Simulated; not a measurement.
# Sn on Ti(0001), hcp start, 2x2 cell: photoemission fingerprints, part 2 of 6

Wanted: core-level shifts and unfolded surface bands for Sn on Ti(0001), hcp start, 2x2 cell. Spin–orbit coupling is left out of the bands throughout.

DFT, PBE, plane-wave PAW, default files, scalar-relativistic (the session's first sound run).

So far, work function, upper face (eV): step 2 (the clean face) 4.41.

## 3. Relaxing the atoms

System of this step: Ti16Sn. The cell holds 17 atoms: 1 Sn and 16 Ti. Cell: a = 5.880 Å, b = 5.880 Å, c = 23.725 Å, α = 90.0°, β = 90.0°, γ = 60.0°. It derives from Ti. How the cell was made: adsorbate; added: Sn; site: hcp; coverage 0.25 monolayer; cell: 2x2; on one face. Regions: ad, 1 atom (1 Sn); L1, 4 atoms (4 Ti); L2, 4 atoms (4 Ti); L3, 4 atoms (4 Ti); rest, 4 atoms (4 Ti). Vacuum lies along c.

The cut or typed positions aren't at rest, and spectra shift with geometry, so the relaxation comes first. 8 atoms are held to stand for the bulk. A dipole correction cancels the field between unlike faces.

input.yaml

```yaml
crystal:
  lattice:
    - [5.88, 0.0, 0.0]
    - [2.94, 5.0922293743, 0.0]
    - [0.0, 0.0, 23.725]
  atoms:
    - { symbol: Sn, position: [0.334602057, 0.333333333, 0.683877766] }
    - { symbol: Ti, position: [0.0, 0.0, 0.610115911] }
    - { symbol: Ti, position: [0.5, 0.0, 0.610115911] }
    - { symbol: Ti, position: [0.0, 0.5, 0.610115911] }
    - { symbol: Ti, position: [0.5, 0.5, 0.610115911] }
    - { symbol: Ti, position: [0.833333333, 0.333333333, 0.512118019] }
    - { symbol: Ti, position: [0.333333333, 0.333333333, 0.512118019] }
    - { symbol: Ti, position: [0.833333333, 0.833333333, 0.512118019] }
    - { symbol: Ti, position: [0.333333333, 0.833333333, 0.512118019] }
    - { symbol: Ti, position: [0.0, 0.0, 0.414120126] }
    - { symbol: Ti, position: [0.5, 0.0, 0.414120126] }
    - { symbol: Ti, position: [0.0, 0.5, 0.414120126] }
    - { symbol: Ti, position: [0.5, 0.5, 0.414120126] }
    - { symbol: Ti, position: [0.833333333, 0.333333333, 0.316122234] }
    - { symbol: Ti, position: [0.333333333, 0.333333333, 0.316122234] }
    - { symbol: Ti, position: [0.833333333, 0.833333333, 0.316122234] }
    - { symbol: Ti, position: [0.333333333, 0.833333333, 0.316122234] }
kpoints:
  mp_grid: { grid: [6, 6, 1] }
scf:
  occupations: { method: fermi_dirac, width: 0.05 }
  n_extra_bands: 14
hamiltonian:
  xc: pbe
  pseudopotentials: { kind: paw }
output:
  forces: true
  write_potential: true
  volumetric_format: []
efield:
  axis: 3
  dipole_correction: true
relax:
  f_tol: 0.03
  max_steps: 45
  constraints: [{ sites: [9, 10, 11, 12, 13, 14, 15, 16] }]
```

Command:

```bash
> dft run input.yaml --threads 8 --pin off --max-ram 20480MiB --backend cpu --events-out ev --progress --plain --runs-dir out
```

Numbers of over 12 decimals in the logs are rounded to 6 here.

The log of the run:

```text
[...]
Crystal: 17 atoms, lattice volume = 710.381 Å³
Basis set: ecut = 420 eV, 13831 PW (Γ), exchange–correlation on 80×80×320 points (8 copies of the dense FFT grid, shifted against one another)
Bands: 117, of which v1, the nominal top of the filled ones, is band 103 counted from 1 (102 counted from 0)
Symmetry: 1 space group operations
[...]
k-points: 20 of 36 (time reversal used)
[...]
SCF iter   1: F=—  HF=-46011.049423 eV  |F-HF|=—  |Δ(HF+E_count)|=         —  Δρ=8.77e-3  dr2=8.65e0  ethr=1.77e-3  p=-0.025 e·Å  D=-6.36e-3 V/Å  ΔV_dip=0.15 eV  dr2_dipole=4.02e0  V_vac-E_F(+/−)=4.34/4.20 eV  ⟨swp⟩=8.9  Hψ=10974  notcnv=0
[...]
SCF iter   7: F=-46010.953945 eV  HF=-46010.953945 eV  |F-HF|=3.64e-8  |Δ(HF+E_count)|=   1.21e-5  Δρ=2.21e-5  dr2=5.14e-6  ethr=1.09e-8  p=-0.026 e·Å  D=-6.61e-3 V/Å  ΔV_dip=0.16 eV  dr2_dipole=5.17e-9  V_vac-E_F(+/−)=4.60/4.45 eV  ⟨swp⟩=16.3  Hψ=24698  notcnv=0
SCF 1 converged in 7 iterations: F = -46010.953945 eV  dr2 = 5.14e-6
[...]
relax step   1: F+E_penalty+E_count = -46010.95394489 eV  Δ(F+E_penalty+E_count) = +0.000e0 eV  max|allowed force component| = 6.177e0 eV/Å  Δτ_max = 0.0000 Å  (7 SCF iters, dr2 threshold 2.25e-5 eV, accepted)
[...]
SCF iter   6: F=-46012.191451 eV  HF=-46012.191456 eV  |F-HF|=4.66e-6  |Δ(HF+E_count)|=   1.41e-5  Δρ=2.16e-5  dr2=7.47e-6  ethr=4.85e-8  p=-0.034 e·Å  D=-8.72e-3 V/Å  ΔV_dip=0.21 eV  dr2_dipole=2.48e-6  V_vac-E_F(+/−)=4.66/4.45 eV  ⟨swp⟩=14.5  Hψ=23565  notcnv=0
SCF 2 converged in 6 iterations: F = -46012.191451 eV  dr2 = 7.47e-6
  Residual-converged pass: ⟨swp⟩=1.1  Hψ=2421  notcnv=0  max |occ|·‖R‖ = 7.1e-9 eV (tolerance 1.0e-8 eV)  dr2=7.47e-6  dr2_onsite=2.19e-7  max |Δocc| = 4.5e-11
relax step   2: F+E_penalty+E_count = -46012.19145117 eV  Δ(F+E_penalty+E_count) = -1.238e0 eV  max|allowed force component| = 1.524e0 eV/Å  Δτ_max = 0.1952 Å  (6 SCF iters, dr2 threshold 1.00e-4 eV, accepted)
[...]
SCF iter   6: F=-46012.417869 eV  HF=-46012.417888 eV  |F-HF|=1.90e-5  |Δ(HF+E_count)|=   2.99e-5  Δρ=5.90e-5  dr2=3.32e-5  ethr=4.85e-8  p=-0.039 e·Å  D=-9.92e-3 V/Å  ΔV_dip=0.24 eV  dr2_dipole=1.01e-7  V_vac-E_F(+/−)=4.69/4.46 eV  ⟨swp⟩=14.1  Hψ=23288  notcnv=0
SCF 3 converged in 6 iterations: F = -46012.417869 eV  dr2 = 3.32e-5
[...]
relax step   3: F+E_penalty+E_count = -46012.41786866 eV  Δ(F+E_penalty+E_count) = -2.264e-1 eV  max|allowed force component| = 2.648e-1 eV/Å  Δτ_max = 0.1948 Å  (6 SCF iters, dr2 threshold 1.00e-4 eV, accepted)
[...]
relax step   4: F+E_penalty+E_count = -46012.43402552 eV  Δ(F+E_penalty+E_count) = -1.616e-2 eV  max|allowed force component| = 3.035e-1 eV/Å  Δτ_max = 0.2000 Å  (7 SCF iters, dr2 threshold 4.38e-6 eV, accepted)
[...]
relax step   5: F+E_penalty+E_count = -46012.45780469 eV  Δ(F+E_penalty+E_count) = -2.378e-2 eV  max|allowed force component| = 6.378e-2 eV/Å  Δτ_max = 0.1178 Å  (7 SCF iters, dr2 threshold 5.76e-6 eV, accepted)
SCF iter   1: F=—  HF=-46012.461889 eV  |F-HF|=—  |Δ(HF+E_count)|=         —  Δρ=1.20e-3  dr2=7.90e-2  ethr=8.13e-5  p=-0.031 e·Å  D=-7.85e-3 V/Å  ΔV_dip=0.19 eV  dr2_dipole=8.34e-3  V_vac-E_F(+/−)=4.64/4.45 eV  ⟨swp⟩=2.4  Hψ=4027  notcnv=0
[...]
SCF iter   7: F=-46012.459094 eV  HF=-46012.459094 eV  |F-HF|=5.89e-9  |Δ(HF+E_count)|=   1.38e-7  Δρ=1.47e-6  dr2=3.02e-8  ethr=4.85e-11  p=-0.031 e·Å  D=-8.02e-3 V/Å  ΔV_dip=0.19 eV  dr2_dipole=8.18e-10  V_vac-E_F(+/−)=4.64/4.45 eV  ⟨swp⟩=12.2  Hψ=16301  notcnv=0
SCF 6 converged in 7 iterations: F = -46012.459094 eV  dr2 = 3.02e-8
relax step   6: F+E_penalty+E_count = -46012.45909362 eV  Δ(F+E_penalty+E_count) = -1.289e-3 eV  max|allowed force component| = 1.452e-2 eV/Å  Δτ_max = 0.0125 Å  (7 SCF iters, accepted)
NSCF: frozen V_eff on 20 k-points
[...]
SCF converged after 7 iterations
Free energy (F): -46012.459094 eV
[...]
Internal energy: -46012.229300 eV  (E = F + TS)
E sigma→0 (E₀):  -46012.344197 eV
Entropy (-TS):   -0.229794 eV (-13.517 meV/atom)
Fermi energy:    3.154193 eV
Dipole field:    D = -0.008039 V/Å  (p = -0.031558 e·Å, saw-weighted, corrected)
Work function:   Φ+ = 4.6400 eV   Φ− = 4.4492 eV
[...]
--- Forces (eV/Å), atoms counted from 1 ---
  atom   1  Sn     0.00022672     0.00001812     0.01452123
  atom   2  Ti     0.00010663     0.00002270    -0.01431151
  atom   3  Ti    -0.00009880     0.00581751    -0.00225662
  atom   4  Ti     0.00498769    -0.00293560    -0.00268053
  atom   5  Ti    -0.00519540    -0.00294118    -0.00179780
  atom   6  Ti     0.00011280    -0.00687071     0.01155688
  atom   7  Ti    -0.00021669     0.00003264    -0.00463172
  atom   8  Ti     0.00589797     0.00336376     0.01161491
  atom   9  Ti    -0.00589468     0.00349192     0.01148712
  atom  10  Ti    -0.00000024     0.00001041    -0.32115218
  atom  11  Ti     0.00000290    -0.11062691    -0.65074745
  atom  12  Ti    -0.09576848     0.05529456    -0.65071488
  atom  13  Ti     0.09582149     0.05532185    -0.65077482
  atom  14  Ti     0.00001383     0.03021141     0.57112849
  atom  15  Ti    -0.00000647    -0.00000083     0.53651280
  atom  16  Ti    -0.02615993    -0.01510976     0.57112673
  atom  17  Ti     0.02617119    -0.01510030     0.57113334
  max |Σ_I F_I| component: 1.40e-5 eV/Å
--- Band table (eV; the first three rows and the last of 20) ---
  k-point 0: bands = [... 99 lower, 3.3808, 3.4051, 3.4051, 3.4806, 3.5996, 3.7842, 3.7842, 3.8338, ... 10 higher]
  k-point 1: bands = [... 99 lower, 3.2364, 3.3382, 3.3425, 3.3712, 3.4681, 3.5778, 3.6181, 3.7061, ... 10 higher]
  k-point 2: bands = [... 99 lower, 2.9367, 3.1014, 3.1434, 3.1532, 3.1926, 3.2817, 3.3498, 3.3911, ... 10 higher]
  k-point 19: bands = [... 99 lower, 2.6677, 2.8442, 2.8520, 2.9479, 3.0501, 3.1062, 3.1701, 3.2422, ... 10 higher]
--- Relaxed structure (6 steps of the walk, 6 accepted, 0 SCFs on fresh bases) ---
  F+E_penalty+E_count = -46012.45909362 eV   max|allowed force component| = 1.452e-2 eV/Å
  atoms:
    - { symbol: Sn, position: [0.333320, 0.333331, 0.703442] }
    - { symbol: Ti, position: [8.815888638204326e-7, 4.753044035876326e-8, 0.615916] }
    - { symbol: Ti, position: [0.493887, 0.012236, 0.606261] }
    - { symbol: Ti, position: [0.012237, 0.493885, 0.606262] }
    - { symbol: Ti, position: [0.493886, 0.493882, 0.606260] }
    - { symbol: Ti, position: [0.836829, 0.326351, 0.516664] }
    - { symbol: Ti, position: [0.333342, 0.333333, 0.510723] }
    - { symbol: Ti, position: [0.836830, 0.836825, 0.516664] }
    - { symbol: Ti, position: [0.326353, 0.836825, 0.516664] }
    - { symbol: Ti, position: [0.0, 0.0, 0.414120126] }
    - { symbol: Ti, position: [0.5, 0.0, 0.414120126] }
    - { symbol: Ti, position: [-5.551115123125783e-17, 0.500000, 0.414120126] }
    - { symbol: Ti, position: [0.500000, 0.500000, 0.414120126] }
    - { symbol: Ti, position: [0.833333333, 0.333333, 0.316122234] }
    - { symbol: Ti, position: [0.333333333, 0.333333, 0.316122234] }
    - { symbol: Ti, position: [0.833333, 0.833333, 0.316122234] }
    - { symbol: Ti, position: [0.333333, 0.833333, 0.316122234] }
```

Run time: 3.1 min. Hardware: 8 threads of Arm Neoverse V1, shared host; peak memory 3.6 GiB.

Relaxation path:

| step | energy less that of the first step (eV) | largest force component (eV/Å) |
| --- | --- | --- |
| 1 | 0.0000 | 6.1766 |
| 2 | -1.2375 | 1.5235 |
| 3 | -1.4639 | 0.2648 |
| 4 | -1.4801 | 0.3035 |
| 5 | -1.5039 | 0.0638 |
| 6 | -1.5051 | 0.0145 |

The atoms that moved most (Å):

| atom | dx | dy | dz | length |
| --- | --- | --- | --- | --- |
| Sn1 | -0.008 | 0.000 | 0.464 | 0.464 |
| Ti2 | 0.000 | 0.000 | 0.138 | 0.138 |
| Ti8 | 0.031 | 0.018 | 0.108 | 0.114 |
| Ti9 | -0.031 | 0.018 | 0.108 | 0.114 |
| Ti6 | 0.000 | -0.036 | 0.108 | 0.114 |
| Ti5 | -0.054 | -0.031 | -0.091 | 0.111 |
| Ti3 | 0.000 | 0.062 | -0.091 | 0.111 |
| Ti4 | 0.054 | -0.031 | -0.091 | 0.111 |

This step gave:

```
free energy               : -46012.4591 eV
energy at zero smearing   : -46012.3442 eV
smearing term TS          : 0.2298 eV
Fermi energy              : 3.154 eV
symmetry operations       : 1
work function, upper face : 4.640 eV
work function, lower face : 4.449 eV
```

The relaxation ends 89 meV an atom lower, with a largest force component of 0.015 eV/Å on the free atoms. For the work function, upper face, step 2 gave 4.41 eV; this run, with 17 atoms, gives 4.64 eV (+5 %).

## 4. Layer-resolved bands, DOS and potential

The main run: bands along the zone's path, each state's share in the top and middle regions, the DOS and the planar potential. The cell holds 4 small cells, so the bands are unfolded.

input.yaml

```yaml
crystal:
  lattice:
    - [5.88, 0.0, 0.0]
    - [2.94, 5.0922293743, 0.0]
    - [0.0, 0.0, 23.725]
  atoms:
    - { symbol: Sn, position: [0.3333195955, 0.3333308355, 0.7034415682] }
    - { symbol: Ti, position: [8.816e-07, 4.75e-08, 0.6159163556] }
    - { symbol: Ti, position: [0.493887003, 0.0122363621, 0.6062605617] }
    - { symbol: Ti, position: [0.0122369662, 0.4938846683, 0.6062619469] }
    - { symbol: Ti, position: [0.4938863124, 0.4938822361, 0.606259698] }
    - { symbol: Ti, position: [0.836828981, 0.3263506654, 0.5166639747] }
    - { symbol: Ti, position: [0.3333418358, 0.3333327186, 0.5107234679] }
    - { symbol: Ti, position: [0.8368303225, 0.8368250288, 0.5166636566] }
    - { symbol: Ti, position: [0.3263531704, 0.8368250835, 0.5166642093] }
    - { symbol: Ti, position: [0.0, 0.0, 0.414120126] }
    - { symbol: Ti, position: [0.5, 0.0, 0.414120126] }
    - { symbol: Ti, position: [0.0, 0.5, 0.414120126] }
    - { symbol: Ti, position: [0.5, 0.5, 0.414120126] }
    - { symbol: Ti, position: [0.833333333, 0.333333333, 0.316122234] }
    - { symbol: Ti, position: [0.333333333, 0.333333333, 0.316122234] }
    - { symbol: Ti, position: [0.833333333, 0.833333333, 0.316122234] }
    - { symbol: Ti, position: [0.333333333, 0.833333333, 0.316122234] }
kpoints:
  mp_grid: { grid: [6, 6, 1] }
scf:
  occupations: { method: fermi_dirac, width: 0.05 }
  n_extra_bands: 20
hamiltonian:
  xc: pbe
  pseudopotentials: { kind: paw }
output:
  forces: true
  write_potential: true
  volumetric_format: []
  efg: { contact_densities: true }
  dos:
    projected:
      site_lists:
        adsorbate: [0]
        layer_1: [1, 2, 3, 4]
        layer_2: [5, 6, 7, 8]
        layer_3: [9, 10, 11, 12]
        other_layers: [13, 14, 15, 16]
    de: 0.05
    e_range: [-30, 12]
    method: { smearing: { sigma: 0.15, scheme: gaussian } }
  eigenstates:
    kpoints:
      - [0.33333333, -0.33333333, 0.0]
      - [0.25, -0.375, 0.0]
      - [0.16666667, -0.41666667, 0.0]
      - [0.08333333, -0.45833333, 0.0]
      - [0.0, 0.5, 0.0]
      - [-0.08333333, 0.45833333, 0.0]
      # [... 29 more points ...]
      - [0.25, 0.5, 0.0]
      - [0.29166667, -0.41666667, 0.0]
    e_range: [-8.0, 4.0]
    unfold:
      supercell_matrix: [[2, 0, 0], [0, 2, 0], [0, 0, 1]]
      layers:
        axis: 3
        edges: [0.147524, 0.439756, 0.439856, 0.561601, 0.561701, 0.872038]
efield:
  axis: 3
  dipole_correction: true
```

The log of the run:

```text
Warning: the atoms were moved onto the symmetric positions of the space group found under crystal.symmetry.tolerance 1.0e-5 (fractional; no operation is sought that the atoms, as they stand in a round, miss by more than twice it, and no atom is moved by as much as it), and the run uses the moved positions. Before a round's move an operation carried an atom to 7.21e-5 Å from where it should land, the largest such dist [...]
Warning: at least one further symmetry operation maps every atom of the structure, as the run holds it, onto an atom to within 2.61e-5 (fractional), and is not used: no operation is sought that the atoms, as the run holds them, miss by more than 2.00e-5, twice crystal.symmetry.tolerance (1.0e-5). The run uses 2 unitary operations. The run imposes no operation that its atoms and lattice do not hold. Figures that only  [...]
[...]
Sn: output.efg is read without spin–orbit coupling, which moves field gradients at and beside such atoms by some per cent and up to a factor of two; PAW files take it under magnetization.noncollinear and magnetization.spin_orbit
[...]
Crystal: 17 atoms, lattice volume = 710.381 Å³
Basis set: ecut = 420 eV, 13831 PW (Γ), exchange–correlation on 80×80×320 points (8 copies of the dense FFT grid, shifted against one another)
Bands: 123, of which v1, the nominal top of the filled ones, is band 103 counted from 1 (102 counted from 0)
Symmetry: 2 space group operations
[...]
k-points: 13 of 36 (time reversal used)
[...]
SCF iter   1: F=—  HF=-46012.527757 eV  |F-HF|=—  |Δ(HF+E_count)|=         —  Δρ=8.03e-3  dr2=5.45e0  ethr=1.77e-3  p=-0.070 e·Å  D=-1.78e-2 V/Å  ΔV_dip=0.42 eV  dr2_dipole=1.77e0  V_vac-E_F(+/−)=4.60/4.19 eV  ⟨swp⟩=10.8  Hψ=7493  notcnv=0
[...]
SCF iter   9: F=-46012.459093 eV  HF=-46012.459093 eV  |F-HF|=2.44e-8  |Δ(HF+E_count)|=   3.31e-7  Δρ=2.61e-6  dr2=8.35e-8  ethr=4.85e-11  p=-0.032 e·Å  D=-8.03e-3 V/Å  ΔV_dip=0.19 eV  dr2_dipole=1.12e-9  V_vac-E_F(+/−)=4.64/4.45 eV  ⟨swp⟩=19.2  Hψ=13339  notcnv=0
WARN: efield: at this solve's end the planar-averaged density reaches 2.04e-5 e/Å³ inside the ramp window [0.9176, 0.1019] (bound 1e-5 e/Å³); by the running means of the window's planes the mean density over a ramp is at most 1.75e-5 e/Å³, which is held to the bound (the quickstart, § The vacuum guard, A window that rings); the window's nearer edge stands 5.08 Å from this solve's nearest atom along the axis. Its work [...]
SCF 1 converged in 9 iterations: F = -46012.459093 eV  dr2 = 8.35e-8
[...]
efield: sawtooth ramp at fractional position 0.9598 (kept from the solve that this one continues, or follows in the run), width 0.1000; the density the first Hamiltonian is built on has a dipole p = -0.032 e·Å; the dipole correction subtracts the counter field D = -8.03e-3 V/Å, which shifts the + side's vacuum level by +0.19 eV against the − side's; the planar-averaged density in the ramp window peaks in size at 2.0e-5 e/Å³
[...]
SCF converged after 9 iterations
Free energy (F): -46012.459093 eV
[...]
Internal energy: -46012.229299 eV  (E = F + TS)
E sigma→0 (E₀):  -46012.344196 eV
Entropy (-TS):   -0.229794 eV (-13.517 meV/atom)
Fermi energy:    3.152324 eV
Dipole field:    D = -0.008004 V/Å  (p = -0.031422 e·Å, saw-weighted, corrected)
Work function:   Φ+ = 4.6395 eV   Φ− = 4.4495 eV
[...]
Vacuum region:   at the solve's end the planar-averaged density reaches 2.04e-5 e/Å³ inside the ramp window [0.9176, 0.1019] (bound 1e-5 e/Å³); by the running means of the window's planes the mean density over a ramp is at most 1.75e-5 e/Å³, which is held to the bound (the quickstart, § The vacuum guard, A window that rings)
[...]
--- Forces (eV/Å), atoms counted from 1 ---
  atom   1  Sn     0.00017786     0.00010269     0.01455397
  atom   2  Ti     0.00008937     0.00005160    -0.01430385
  atom   3  Ti    -0.00007314     0.00583525    -0.00243572
  atom   4  Ti     0.00501690    -0.00298097    -0.00243572
  atom   5  Ti    -0.00519896    -0.00300162    -0.00176486
  atom   6  Ti     0.00009500    -0.00689365     0.01147653
  atom   7  Ti    -0.00014852    -0.00008575    -0.00470031
  atom   8  Ti     0.00590858     0.00341132     0.01156970
  atom   9  Ti    -0.00592258     0.00352910     0.01147653
  atom  10  Ti     0.00000426     0.00000246    -0.32110925
  atom  11  Ti     0.00000270    -0.11060387    -0.65070669
  atom  12  Ti    -0.09578441     0.05530428    -0.65070669
  atom  13  Ti     0.09581919     0.05532124    -0.65075021
  atom  14  Ti     0.00001139     0.03020479     0.57115292
  atom  15  Ti    -0.00000541    -0.00000313     0.53653904
  atom  16  Ti    -0.02615541    -0.01510083     0.57114880
  atom  17  Ti     0.02616381    -0.01509253     0.57115292
  max |Σ_I F_I| component: 1.57e-4 eV/Å
--- PAW observables at the nuclei: V_zz in 10²¹ V/m², potentials from the cell's mean, atoms counted from 1 ---
  atom   1  Sn V_zz =   -26.166014   η = 0.0000   by run symmetry: allowed
            electrostatic potential = -8164.906567 V   contact ρ = 1236415.324821 e/Å³
  atom   2  Ti V_zz =    +5.150347   η = 0.0001   by run symmetry: allowed
            electrostatic potential = -2520.312716 V   contact ρ = 56790.724562 e/Å³
  atom   3  Ti V_zz =    +4.738123   η = 0.7975   by run symmetry: allowed
            electrostatic potential = -2520.805632 V   contact ρ = 56791.512212 e/Å³
  atom   4  Ti V_zz =    +4.738123   η = 0.7975   by run symmetry: allowed
            electrostatic potential = -2520.805632 V   contact ρ = 56791.512212 e/Å³
  atom   5  Ti V_zz =    +4.738234   η = 0.7975   by run symmetry: allowed
            electrostatic potential = -2520.805638 V   contact ρ = 56791.512296 e/Å³
  atom   6  Ti V_zz =    +2.252314   η = 0.4201   by run symmetry: allowed
            electrostatic potential = -2520.903387 V   contact ρ = 56791.609043 e/Å³
  atom   7  Ti V_zz =    +1.563335   η = 0.0001   by run symmetry: allowed
            electrostatic potential = -2521.033640 V   contact ρ = 56792.200276 e/Å³
  atom   8  Ti V_zz =    +2.252373   η = 0.4201   by run symmetry: allowed
            electrostatic potential = -2520.903397 V   contact ρ = 56791.609055 e/Å³
  atom   9  Ti V_zz =    +2.252314   η = 0.4201   by run symmetry: allowed
            electrostatic potential = -2520.903387 V   contact ρ = 56791.609043 e/Å³
  atom  10  Ti V_zz =    +1.167335   η = 0.0001   by run symmetry: allowed
            electrostatic potential = -2520.842941 V   contact ρ = 56791.165326 e/Å³
  atom  11  Ti V_zz =    +1.395261   η = 0.1019   by run symmetry: allowed
            electrostatic potential = -2520.871349 V   contact ρ = 56791.333038 e/Å³
  atom  12  Ti V_zz =    +1.395261   η = 0.1019   by run symmetry: allowed
            electrostatic potential = -2520.871349 V   contact ρ = 56791.333038 e/Å³
  atom  13  Ti V_zz =    +1.395246   η = 0.1018   by run symmetry: allowed
            electrostatic potential = -2520.871355 V   contact ρ = 56791.333030 e/Å³
  atom  14  Ti V_zz =    +2.295869   η = 0.0194   by run symmetry: allowed
            electrostatic potential = -2520.508756 V   contact ρ = 56791.881594 e/Å³
  atom  15  Ti V_zz =    +2.530339   η = 0.0000   by run symmetry: allowed
            electrostatic potential = -2520.497884 V   contact ρ = 56791.918359 e/Å³
  atom  16  Ti V_zz =    +2.295880   η = 0.0194   by run symmetry: allowed
            electrostatic potential = -2520.508760 V   contact ρ = 56791.881600 e/Å³
  atom  17  Ti V_zz =    +2.295869   η = 0.0194   by run symmetry: allowed
            electrostatic potential = -2520.508756 V   contact ρ = 56791.881594 e/Å³
--- Band table (eV; the first three rows and the last of 13) ---
  k-point 0: bands = [... 99 lower, 3.3790, 3.4032, 3.4032, 3.4788, 3.5977, 3.7824, 3.7824, 3.8319, ... 16 higher]
  k-point 1: bands = [... 99 lower, 3.2345, 3.3363, 3.3406, 3.3693, 3.4662, 3.5760, 3.6163, 3.7043, ... 16 higher]
  k-point 2: bands = [... 99 lower, 2.9348, 3.0995, 3.1416, 3.1513, 3.1907, 3.2798, 3.3479, 3.3892, ... 16 higher]
  k-point 12: bands = [... 99 lower, 2.6659, 2.8423, 2.8501, 2.9460, 3.0483, 3.1043, 3.1682, 3.2403, ... 16 higher]
```

It took 2 min on 8 threads; peak memory 5.3 GiB; 16 min of CPU time.

Reading the cycles: dr2 is the Hartree energy of the density residual (eV), the measure of convergence; HF is the Harris–Foulkes estimate of the energy, which meets the free energy F at convergence.

This step gave:

```
Fermi energy                                   : 3.152 eV
symmetry operations                            : 2
share of occupied states in no projected shell : 0.0279 of the occupied states in the window
DOS at the Fermi level                         : 27.42 states/eV/cell
```

(Part 2 of 6 ends here.)

[Logs are printed without paths, hosts, clocks, repeated set-up lines and the standing remarks that a program may print on its own settings, such as how far it seeks lower states.]

[Hosts, paths, dates, database ids (printed as entryN), source tags and the programs' standing remarks are cut or masked in the printed files.]

[Maps of the electrostatic potential energy from the program leave out the sawtooth potential of an applied field or a dipole correction, so their vacuum need not be flat; work functions include it.]
